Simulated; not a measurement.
**What NaGeCl3 (model cell, started as cubic perovskite with Ge in the octahedra) distorts into**

Which phase does NaGeCl3 (model cell, started as cubic perovskite with Ge in the octahedra) fall into along its unstable mode, and how much energy does it gain?

Method: DFT PBEsol, scalar-relativistic, plane waves, PAW; PAW set soft_1.

The structure was built from a prototype and need not be the compound's stable phase.

## (1) The structure

Symmetry: Pm-3m, No. 221, cubic system. Conventional cell: a = 5.127 Å, b = 5.127 Å, c = 5.127 Å, α = 90.00°, β = 90.00°, γ = 90.00°. Nearest to Na lie 12 Cl at 3.63 Å. Nearest to Ge lie 6 Cl at 2.56 Å. Cl has 2 Ge at 2.56 Å nearest. Farther neighbours and most contacts between anions are not listed.

## (2) The dispersion

The cell comes from relaxations at this level that are not shown. Stability and thermal properties need the whole zone. Linear response on a 2×2×2 q mesh gives force constants as far as a supercell of that size would, and the tensors from the zone-centre run are typed in so that the long-range dipole term is interpolated apart.

File input.yaml:

```yaml
crystal:
  lattice:
    - [5.1274103071, 0.0, 0.0]
    - [0.0, 5.1274103071, 0.0]
    - [0.0, 0.0, 5.1274103071]
  atoms:
    - { symbol: Na, position: [0.0, 0.0, 0.0] }
    - { symbol: Ge, position: [0.5, 0.5, 0.5] }
    - { symbol: Cl, position: [0.5, 0.5, 0.0] }
    - { symbol: Cl, position: [0.5, 0.0, 0.5] }
    - { symbol: Cl, position: [0.0, 0.5, 0.5] }
kpoints:
  mp_grid: { grid: [12, 12, 12] }
hamiltonian:
  xc: pbesol
  pseudopotentials: { kind: paw, paw: { folder: soft_1 }, xc_functional: pbe }
scf:
  occupations: { method: fixed }
output:
  eigenvalues: true
phonons:
  method: dfpt
  qmesh: [2, 2, 2]
  temperatures: { t_max: 1000, t_step: 50 }
  qpath:
    path:
      - [[0.0, 0.0, 0.0], [0.0, 0.5, 0.0], [0.5, 0.5, 0.0], [0.0, 0.0, 0.0], [0.5, 0.5, 0.5], [0.0, 0.5, 0.0]]
      - [[0.5, 0.5, 0.5], [0.5, 0.5, 0.0]]
    npoints: 10
  non_analytic_term:
    high_frequency_dielectric_tensor: [[7.5307, 0.0, 0.0], [0.0, 7.5307, 0.0], [0.0, 0.0, 7.5307]]
    born_effective_charges:
      - { species: Na, tensor: [[1.3094, 0.0, 0.0], [0.0, 1.3094, 0.0], [0.0, 0.0, 1.3094]] }
      - { species: Ge, tensor: [[5.0496, 0.0, 0.0], [0.0, 5.0496, 0.0], [0.0, 0.0, 5.0496]] }
      - { species: Cl, tensor: [[-0.545, 0.0, 0.0], [0.0, -0.545, 0.0], [0.0, 0.0, -5.269]] }
      - { species: Cl, tensor: [[-0.545, 0.0, 0.0], [0.0, -5.269, 0.0], [0.0, 0.0, -0.545]] }
      - { species: Cl, tensor: [[-5.269, 0.0, 0.0], [0.0, -0.545, 0.0], [0.0, 0.0, -0.545]] }
    source: "zone-centre run at this cell"
```

Command:

```bash
$ dft run input.yaml --threads 8 --pin off --max-ram 16384MiB --backend cpu --events-out ev --progress --plain --runs-dir out
```

Numbers of over 12 decimals in the logs are rounded to 6 here.

Output:

```text
Engine: dft, aarch64-unknown-linux-gnu
Pseudopotentials: kind: paw
Pseudopotential: Na, paw, valence charge 9, recommended cutoff 420 eV (normal), soft_1/Na.paw
Pseudopotential: Ge, paw, valence charge 14, recommended cutoff 420 eV (normal), soft_1/Ge.paw
Pseudopotential: Cl, paw, valence charge 7, recommended cutoff 420 eV (normal), soft_1/Cl.paw
Functional definition: PBEsol
  exchange = pbesol_x
  correlation = pbesol_c
Crystal: 5 atoms, lattice volume = 134.801 Å³
Basis set: ecut = 420 eV, 2601 PW (Γ), exchange–correlation on 72×72×72 points (8 copies of the dense FFT grid, shifted against one another)
Bands: 27, of which v1, the nominal top of the filled ones, is band 22 counted from 1 (21 counted from 0)
Symmetry: 48 space group operations
k-points: 84 of 1728
Non-local potential: Na, projectors of the file, l = 0: 3, l = 1: 2, l = 2: 1
Non-local potential: Ge, projectors of the file, l = 0: 2, l = 1: 2, l = 2: 3, l = 3: 1
Non-local potential: Cl, projectors of the file, l = 0: 2, l = 1: 2, l = 2: 1
PAW form: soft (Blöchl's): semilocal exchange-correlation on the pseudo side does not see the compensation charge
PAW frozen core: Na, regenerated for the run's functional, and the local potential with it (the file was generated under x = pbe(κ = 0.804, μ = 0.219515), c = pbe(β = 0.066725))
PAW frozen core: Ge, regenerated for the run's functional, and the local potential with it (the file was generated under x = pbe(κ = 0.804, μ = 0.219515), c = pbe(β = 0.066725))
PAW frozen core: Cl, regenerated for the run's functional, and the local potential with it (the file was generated under x = pbe(κ = 0.804, μ = 0.219515), c = pbe(β = 0.066725))
PAW one-centre angular grid: Na, 110 points (default); XC on 64 Gauss nodes
PAW one-centre angular grid: Ge, 590 points (default); XC on 64 Gauss nodes
PAW one-centre angular grid: Cl, 110 points (default); XC on 64 Gauss nodes
Initial density: superposition of atomic densities (chi_scale 0.1, normalization cell, long waves kept (reshape's long-wave potential 0.02 eV rms))
Initial wavefunctions: pseudopotential atomic-orbital guess
Functional: x = pbesol(κ = 0.804, μ = 0.123457), c = pbesol(β = 0.046)
SCF iter   1: F=—  HF=-8918.521809 eV  |F-HF|=—  |Δ(HF+E_count)|=         —  Δρ=5.03e-2  dr2=2.94e0  ethr=3.10e-3  ⟨swp⟩=5.1  Hψ=9374  notcnv=0  defer=214
preconditioner: auto → Resta (q_TF=auto, 2.264 Å⁻¹)  ε∞=3.7  [insulator: Δε(μ)=0.000 eV  Ē_g=9.900 eV  n_scr=26 (ndim 8)  ℏωp=16.3 eV  f_vac=0.027  ε∞_Penn≈3.7]
SCF iter   2: F=—  HF=-8917.357568 eV  |F-HF|=—  |Δ(HF+E_count)|=    1.16e0  Δρ=1.79e-2  dr2=4.79e-1  ethr=3.10e-3  ⟨swp⟩=3.0  Hψ=5292  notcnv=0  defer=217
SCF iter   3: F=—  HF=-8917.171670 eV  |F-HF|=—  |Δ(HF+E_count)|=   1.86e-1  Δρ=6.01e-3  dr2=6.67e-2  ethr=1.09e-3  ⟨swp⟩=2.6  Hψ=4255  notcnv=0  defer=240
SCF iter   4: F=—  HF=-8917.159066 eV  |F-HF|=—  |Δ(HF+E_count)|=   1.26e-2  Δρ=2.19e-3  dr2=8.14e-3  ethr=1.51e-4  ⟨swp⟩=3.0  Hψ=4055  notcnv=0  defer=246
SCF iter   5: F=—  HF=-8917.158062 eV  |F-HF|=—  |Δ(HF+E_count)|=   1.00e-3  Δρ=7.78e-4  dr2=8.99e-4  ethr=1.85e-5  ⟨swp⟩=2.6  Hψ=4198  notcnv=0  defer=248
SCF iter   6: F=—  HF=-8917.158500 eV  |F-HF|=—  |Δ(HF+E_count)|=   4.38e-4  Δρ=1.29e-4  dr2=2.54e-5  ethr=2.04e-6  ⟨swp⟩=2.0  Hψ=3924  notcnv=0  defer=248
SCF iter   7: F=—  HF=-8917.158548 eV  |F-HF|=—  |Δ(HF+E_count)|=   4.79e-5  Δρ=5.59e-5  dr2=4.47e-6  ethr=5.77e-8  ⟨swp⟩=2.0  Hψ=3933  notcnv=0  defer=248
SCF iter   8: F=—  HF=-8917.158546 eV  |F-HF|=—  |Δ(HF+E_count)|=   2.35e-6  Δρ=1.19e-5  dr2=3.26e-7  ethr=1.01e-8  ⟨swp⟩=2.0  Hψ=4045  notcnv=0  defer=205
SCF iter   9: F=—  HF=-8917.158549 eV  |F-HF|=—  |Δ(HF+E_count)|=   3.06e-6  Δρ=3.44e-6  dr2=2.22e-8  ethr=7.41e-10  ⟨swp⟩=2.0  Hψ=4040  notcnv=0  defer=147
SCF iter  10: F=—  HF=-8917.158549 eV  |F-HF|=—  |Δ(HF+E_count)|=   4.12e-8  Δρ=5.99e-7  dr2=6.40e-10  ethr=5.05e-11  ⟨swp⟩=2.0  Hψ=3944  notcnv=0  defer=148
SCF iter  11: F=—  HF=-8917.158549 eV  |F-HF|=—  |Δ(HF+E_count)|=   2.37e-9  Δρ=2.15e-7  dr2=7.36e-11  ethr=1.46e-12  ⟨swp⟩=2.0  Hψ=3920  notcnv=0  defer=148
SCF iter  12: F=-8917.158549 eV  HF=-8917.158549 eV  |F-HF|=3.64e-12  |Δ(HF+E_count)|=  2.76e-10  Δρ=4.74e-8  dr2=5.21e-12  ethr=1.00e-12  ⟨swp⟩=15.4  Hψ=14758  notcnv=0
SCF 1 converged in 12 iterations: F = -8917.158549 eV  dr2 = 5.21e-12
  greatest PAW one-centre occupation: 0.999 electrons in one spin orbital (limit 2), on the Na atom at site 0 (counted from 0), in its partial waves of l = 0
NSCF: frozen V_eff on 84 k-points
NSCF: frozen V_eff on 343 k-points
DFPT response loops at q = (0, 0, 0) (fractional): preconditioner auto → none (the input reference at scf.mixing.eps_inf says where Resta's filter doesn't serve); β = 0.50; Broyden in place of MSR1
NSCF: frozen V_eff on 686 k-points
DFPT response loops at q = (0, 0, -0.5) (fractional): mixed as the last ones told, above
NSCF: frozen V_eff on 686 k-points
DFPT response loops at q = (0, -0.5, -0.5) (fractional): mixed as the last ones told, above
NSCF: frozen V_eff on 686 k-points
DFPT response loops at q = (-0.5, -0.5, -0.5) (fractional): mixed as the last ones told, above
SCF converged after 12 iterations
Free energy (F): -8917.158549 eV
Harris-Foulkes:  -8917.158549 eV  (|F-HF|=3.64e-12)
Internal energy: -8917.158549 eV  (E = F + TS)
E sigma→0 (E₀):  -8917.158549 eV
Fermi energy:    4.571986 eV
--- Per-component energies (eV) ---
  E_band       = -514.014513
  E_kinetic    = 660.773543
  E_local      = -5011.220536  (includes V_loc(G=0)·N_el)
  E_nonlocal   = 585.948506
  E_hartree    = 2046.687214
  E_xc         = -427.101896
  E_vxc        = -460.395837  (∫ρ·V_xc dr)
  E_paw        = -4171.552038  (= ΣΔE_a)
  E_vpaw       = -382.494929  (= ΣTr[D̂ρ^β])
  E_aug_tail   = 0.000331  (compensation charges beyond the density's cutoff)
  E_ewald      = -2601.901603
  E_core_change = 1.207928  (= ΣΔE_core)
  E_smearing   = -0.000000  (= −TS)
  E_closure    = -0.000000  (closes the sum)
  Σ components = -8917.158549   (vs F -8917.158549, Δ=0.00e0)
--- Band table (eV; the first three rows and the last of 84) ---
  k-point 0: bands = [... 18 lower, 0.6925, 0.7739, 0.7739, 0.7739, 5.4119, 9.4622, 9.4622, 9.4705, ... 1 higher]
  k-point 1: bands = [... 18 lower, 0.6807, 0.7632, 0.7632, 0.7768, 5.4892, 9.4169, 9.4478, 9.4478, ... 1 higher]
  k-point 2: bands = [... 18 lower, 0.6490, 0.7508, 0.7508, 0.8157, 5.7097, 9.0408, 9.2681, 9.4112, ... 1 higher]
  k-point 83: bands = [... 18 lower, 1.3479, 1.3479, 1.3479, 4.5720, 4.9197, 4.9197, 4.9197, 6.3794, ... 1 higher]
--- Phonons (Γ-DFPT): 4 representative perturbations + reference (Σ response iterations 12) ---
  ASR residual: 5.850e-5 → 0.000e0 eV/Å²; symmetrization residual: 5.549e-6 eV/Å²
  ASR residual per site (eV/Å²): 5.85e-5 1.68e-5 3.51e-5 3.51e-5 3.51e-5
  Γ frequencies (cm⁻¹): -89.48 -89.48 -89.48 0.00 0.00 0.00 15.84 15.84 15.84 34.58 34.58 34.58 103.34 103.34 103.34
--- Phonons (arbitrary-q DFPT): 4 irreducible q on the 2×2×2 mesh ---
  q = [0.0000, 0.0000, 0.0000] (star 1, of the zone-centre solve; hermiticity 1.78e-5, symmetrization 9.42e-12): -89.48 -89.48 -89.48 -0.00 -0.00 -0.00 15.84 15.84 15.84 34.58 34.58 34.58 103.34 103.34 103.34
  q = [0.0000, 0.0000, -0.5000] (star 3, 9 solved perturbations in 2646 linear systems a pass and spin channel, the states on 343 of 1728 k-point pairs; hermiticity 1.54e-6, symmetrization 2.08e-9): -82.21 -82.21 -20.44 -20.44 42.48 42.48 55.71 64.58 68.07 69.74 69.74 88.06 88.06 185.18 256.58
  q = [0.0000, -0.5000, -0.5000] (star 3, 9 solved perturbations in 2646 linear systems a pass and spin channel, the states on 343 of 1728 k-point pairs; hermiticity 1.73e-6, symmetrization 2.01e-8): -79.42 -79.42 -74.17 -71.02 51.64 57.92 57.92 72.31 73.83 73.83 118.62 186.09 186.09 231.52 262.15
  q = [-0.5000, -0.5000, -0.5000] (star 1, 4 solved perturbations in 931 linear systems a pass and spin channel, the states on 343 of 1728 k-point pairs; hermiticity 7.21e-7, symmetrization 4.06e-10): -83.49 -83.49 -83.49 -74.19 -74.19 -74.19 124.07 124.07 124.07 177.21 177.21 177.21 231.12 231.12 268.96
  sum rule: each row above includes the acoustic sum rule's correction from the zone centre's row sums; it moved no ω² by more than (0.83 cm⁻¹)²
  mesh force constants: q→R imaginary residual 8.03e-18; ASR residual 5.850e-5 → 0.000e0 eV/Å²; symmetrization residual 5.329e-15 eV/Å²
  interpolated dispersion: 63 rows × 15 modes
  density of states and harmonic sums: on the 12×12×12 q-mesh, interpolated from the force constants of a 2×2×2 supercell (with the dipole–dipole term of supplied tensors)
  largest difference from the sums on the solved wave vectors: F 1.01e-1 eV, S 1.12e-4 and C_V 5.68e-5 eV/K
  zero-point energy: 0.075838 eV/cell   skipped modes (ω ≤ 0): 386, of them read as no rigid motion or as one in doubt: 383 (4.624e0 modes/cell left out, lowest -89.48 cm⁻¹)   left out of the sums: 3.08e-1 of the cell's modes: C_V's classical limit lies that fraction below 3 k_B per atom; for a crystal, a wire or a layer, F and S can be off by more, and a phonons.interpolated_qmesh denser along its periods is the remedy for the sampling
```

Elapsed: 5 min, on 8 threads of Arm Neoverse V1, shared host; peak memory 3 GiB; 39 min of CPU time.

The column dr2 measures how far the density is from self-consistency, as an energy; F and HF (Harris–Foulkes) agree once it is small.

This step gave:

```yaml
gap_on_the_k_mesh: 0.3477 eV
volume_per_atom: 26.96 Å³
sum_rule_residual_before_enforcement: 5.85e-5 eV/Å²
lowest_frequency_on_the_path: -89.48 cm⁻¹
point_group: m-3m
highest_frequency_on_the_path_or_at_a_solved_wavevector: 269 cm⁻¹
highest_optical_mode_at_the_zone_centre_no_lo_to_term: 103.3 cm⁻¹
lowest_optical_zone_centre_mode: -89.48 cm⁻¹
lowest_mode_on_the_q_mesh_acoustic_modes_at_gamma_apart: -89.48 cm⁻¹
```

Frequencies (cm⁻¹) solved at each irreducible wavevector; negative means imaginary. Frequencies by wavevector, by row:

```csv
q in reciprocal lattice units,star,mode 1,mode 2,mode 3,mode 4,mode 13,mode 14,mode 15
0 0 0,1,-89.5,-89.5,-89.5,0,103.3,103.3,103.3
0 0 -0.5,3,-82.2,-82.2,-20.4,-20.4,88.1,185.2,256.6
0 -0.5 -0.5,3,-79.4,-79.4,-74.2,-71,186.1,231.5,262.1
-0.5 -0.5 -0.5,1,-83.5,-83.5,-83.5,-74.2,231.1,231.1,269
```

Interpolated from a 2×2×2 q mesh, with the LO-TO term (at Γ the limit along the path; where Γ stands inside the path, tables give the limit on arrival). The phonon branches at the labelled points (cm⁻¹):

| point | branch 1 | branch 2 | branch 3 | branch 4 | branch 12 | branch 13 | branch 14 | branch 15 |
| --- | --- | --- | --- | --- | --- | --- | --- | --- |
| Γ | -90 | -90 | -84 | 0 | 102 | 103 | 103 | 243 |
| halfway | -86 | -86 | -47 | 2 | 98 | 98 | 145 | 250 |
| X | -82 | -82 | -20 | -20 | 88 | 88 | 185 | 257 |
| halfway | -82 | -77 | -54 | -50 | 142 | 176 | 185 | 257 |
| M | -79 | -79 | -74 | -71 | 186 | 186 | 232 | 262 |
| halfway | -82 | -78 | -61 | -34 | 126 | 144 | 166 | 242 |
| Γ | -90 | -90 | -84 | 0 | 102 | 103 | 103 | 243 |
| halfway | -79 | -79 | -66 | -43 | 145 | 167 | 167 | 237 |
| R | -84 | -84 | -84 | -74 | 177 | 231 | 231 | 269 |
| halfway | -80 | -79 | -68 | -56 | 168 | 183 | 184 | 257 |
| X | -82 | -82 | -20 | -20 | 88 | 88 | 185 | 257 |
| jump to R | -84 | -84 | -84 | -74 | 177 | 231 | 231 | 269 |
| halfway | -81 | -81 | -78 | -74 | 182 | 182 | 231 | 263 |
| M | -79 | -79 | -74 | -71 | 186 | 186 | 232 | 262 |

Symmetry leaves 4 wavevectors to solve. The lowest mode among them, the acoustic zeros apart, lies at Γ and is imaginary, 89.5i cm⁻¹, so the energy falls along it.

## (3) The mode frozen in, largest atomic shift 0 Å

The mode followed lies at q = (-0.5, -0.5, -0.5) with frequency 83.5i cm⁻¹ and is 3-fold degenerate, one of the unstable modes though not the softest. At small amplitude the distorted cell has space group no. 74 by a symmetry search on the positions. The undistorted cell that holds it gives the zero of energy on the same k mesh.

System of this step: NaGeCl3 (model cell, started as cubic perovskite with Ge in the octahedra). It takes space group Pm-3m (No. 221, cubic). The conventional cell has a = 5.127 Å, b = 5.127 Å, c = 5.127 Å, α = 90.00°, β = 90.00°, γ = 90.00°. Nearest to Na lie 12 Cl at 3.63 Å. Nearest to Ge lie 6 Cl at 2.56 Å. Nearest to Cl lie 2 Ge at 2.56 Å. Farther neighbours and most contacts between anions are not listed.

File input.yaml:

```yaml
crystal:
  lattice:
    - [5.1274103071, 5.1274103071, 0.0]
    - [5.1274103071, 0.0, 5.1274103071]
    - [5.1274103071, 0.0, -5.1274103071]
  atoms:
    - { symbol: Na, position: [0.0, 0.5, 0.5] }
    - { symbol: Na, position: [0.0, 0.0, 1.0] }
    - { symbol: Ge, position: [0.5, 0.25, 0.75] }
    - { symbol: Ge, position: [0.5, 0.75, 0.25] }
    - { symbol: Cl, position: [0.5, 0.0, 1.0] }
    - { symbol: Cl, position: [0.5, 0.5, 0.5] }
    - { symbol: Cl, position: [0.0, 0.5, 0.0] }
    - { symbol: Cl, position: [0.0, 0.0, 0.5] }
    - { symbol: Cl, position: [0.5, 0.0, 0.5] }
    - { symbol: Cl, position: [0.5, 0.5, 0.0] }
kpoints:
  mp_grid: { grid: [10, 10, 10] }
hamiltonian:
  xc: pbesol
  pseudopotentials: { kind: paw, paw: { folder: soft_1 }, xc_functional: pbe }
scf:
  occupations: { method: gaussian, width: 0.02 }
output:
  forces: true
  stress: true
  eigenvalues: true
```

Output:

```text
[...]
Crystal: 10 atoms, lattice volume = 269.603 Å³
Basis set: ecut = 420 eV, 5209 PW (Γ), exchange–correlation on 100×100×100 points (8 copies of the dense FFT grid, shifted against one another)
Bands: 54, of which v1, the nominal top of the filled ones, is band 44 counted from 1 (43 counted from 0)
Symmetry: 96 space group operations
[...]
k-points: 47 of 1000
[...]
k-point 0: bands = [... 40 lower, 1.3477, 1.3477, 1.3477, 4.5719, 4.9196, 4.9196, 4.9196, 5.4118, ... 4 higher]
  k-point 1: bands = [... 40 lower, 1.3097, 1.3097, 1.3296, 4.0528, 5.0655, 5.0655, 5.4306, 5.4950, ... 4 higher]
  k-point 2: bands = [... 40 lower, 1.2249, 1.2249, 1.2778, 3.3923, 5.4606, 5.4606, 5.7293, 6.0655, ... 4 higher]
  k-point 46: bands = [... 40 lower, 0.9234, 1.1373, 2.2531, 2.5668, 5.7032, 5.8496, 7.0632, 7.3117, ... 4 higher]
[key lines of the parts left out:]
SCF converged after 9 iterations
Free energy (F): -17834.317419 eV
Fermi energy:    4.745142 eV
P = ⅓ Tr σ = -0.0024 GPa (-0.024 kbar)
```

It took 5.9 s on 8 threads; peak memory 1.2 GiB.

This step gave:

```yaml
pressure: -0.002401 GPa
energy_from_the_undistorted_cell: 0 meV/atom
```

At this level the gap is 0.35 eV on the k-mesh of the self-consistent run, which can miss the band edges.

## (4) The mode frozen in, largest atomic shift 0.6 Å

The atoms are moved along the unstable eigenvector, the largest shift by 0.6 Å, with the cell fixed.

input.yaml, the sections that differ from step 3:

```yaml
crystal:
  lattice:
    - [5.1274103071, 5.1274103071, 0.0]
    - [5.1274103071, 0.0, 5.1274103071]
    - [5.1274103071, 0.0, -5.1274103071]
  atoms:
    - { symbol: Na, position: [0.082744318, 0.417255682, 0.5] }
    - { symbol: Na, position: [-0.082744318, 0.082744318, 1.0] }
    - { symbol: Ge, position: [0.5, 0.25, 0.75] }
    - { symbol: Ge, position: [0.5, 0.75, 0.25] }
    - { symbol: Cl, position: [0.5, 0.0077745519, 1.0077745519] }
    - { symbol: Cl, position: [0.5, 0.4922254481, 0.4922254481] }
    - { symbol: Cl, position: [0.0, 0.4922254481, -0.0077745519] }
    - { symbol: Cl, position: [0.0, 0.0077745519, 0.5077745519] }
    - { symbol: Cl, position: [0.4844508962, 0.0155491038, 0.5] }
    - { symbol: Cl, position: [0.5155491038, 0.4844508962, 0.0] }
# kpoints, hamiltonian, scf, output: as in step 3
```

Output:

```text
[...]
Crystal: 10 atoms, lattice volume = 269.603 Å³
Basis set: ecut = 420 eV, 5209 PW (Γ), exchange–correlation on 100×100×100 points (8 copies of the dense FFT grid, shifted against one another)
Bands: 54, of which v1, the nominal top of the filled ones, is band 44 counted from 1 (43 counted from 0)
Symmetry: 8 space group operations
[...]
k-points: 171 of 1000
[...]
k-point 0: bands = [... 40 lower, 1.2073, 1.2776, 1.2922, 4.3951, 4.8430, 4.8489, 4.8678, 5.6064, ... 4 higher]
  k-point 1: bands = [... 40 lower, 1.1830, 1.2400, 1.2625, 3.9280, 4.9867, 4.9986, 5.3246, 5.6877, ... 4 higher]
  k-point 2: bands = [... 40 lower, 1.1160, 1.1560, 1.1976, 3.2898, 5.3762, 5.3890, 5.9183, 5.9474, ... 4 higher]
  k-point 170: bands = [... 40 lower, 0.7049, 1.2868, 1.9679, 3.2813, 5.3400, 5.4679, 6.0079, 7.3934, ... 4 higher]
[key lines of the parts left out:]
SCF converged after 10 iterations
Free energy (F): -17834.495885 eV
Fermi energy:    4.619048 eV
P = ⅓ Tr σ = 0.4013 GPa (4.013 kbar)
```

It took 23 s on 8 threads; peak memory 2 GiB; 3 min of CPU time.

This step gave:

* pressure: 0.4013 GPa
* gap on the k-mesh: 0.4478 eV
* energy from the undistorted cell: -17.85 meV/atom

The energy, extrapolated to zero smearing, is -17.85 meV/atom against the undistorted cell.

The run ends at a pressure of 0.40 GPa, with forces up to 0.18 eV/Å.

## (5) Energy along the mode, all amplitudes (two of the runs are shown above)

An imaginary frequency means negative curvature, so the energy should fall and then rise again as anharmonic terms take over.

Numbers from this step:

```
depth at the lowest point sampled  : 17.85 meV/atom
largest atomic shift at that point : 0.6 Å
```

Energy from the parent against largest atomic shift:

```
largest atomic shift (Å)  energy from the parent (meV/atom)
                   0.000                                  0
                   0.040                             -0.104
                   0.080                             -0.417
                   0.140                              -1.27
                   0.220                              -3.07
                   0.320                              -6.29
                   0.450                              -11.6
                   0.600                              -17.8
```

Displacement at unit largest shift by atom:

```csv
atom,x (Å),y (Å),z (Å),size
Na1,0.000,0.707,-0.707,1.000
Na2,0.000,-0.707,0.707,1.000
Ge3,0.000,0.000,0.000,0.000
Ge4,0.000,0.000,0.000,0.000
Cl5,0.133,0.000,0.000,0.133
Cl6,-0.133,0.000,0.000,0.133
Cl7,-0.133,0.000,0.000,0.133
Cl8,0.133,0.000,0.000,0.133
Cl9,0.000,-0.133,0.133,0.188
Cl10,0.000,0.133,-0.133,0.188
```

The lowest of the steps tried is the last one, at 0.6 Å, 17.8 meV/atom below the parent; the bottom of the well need not coincide with a step.

[end of part 1 of 2]

[Logs are printed without paths, hosts, clocks, repeated set-up lines and the standing remarks that a program may print on its own settings, such as how far it seeks lower states.]

[Hosts, paths, dates, database ids (printed as entryN), source tags and the programs' standing remarks are cut or masked in the printed files.]
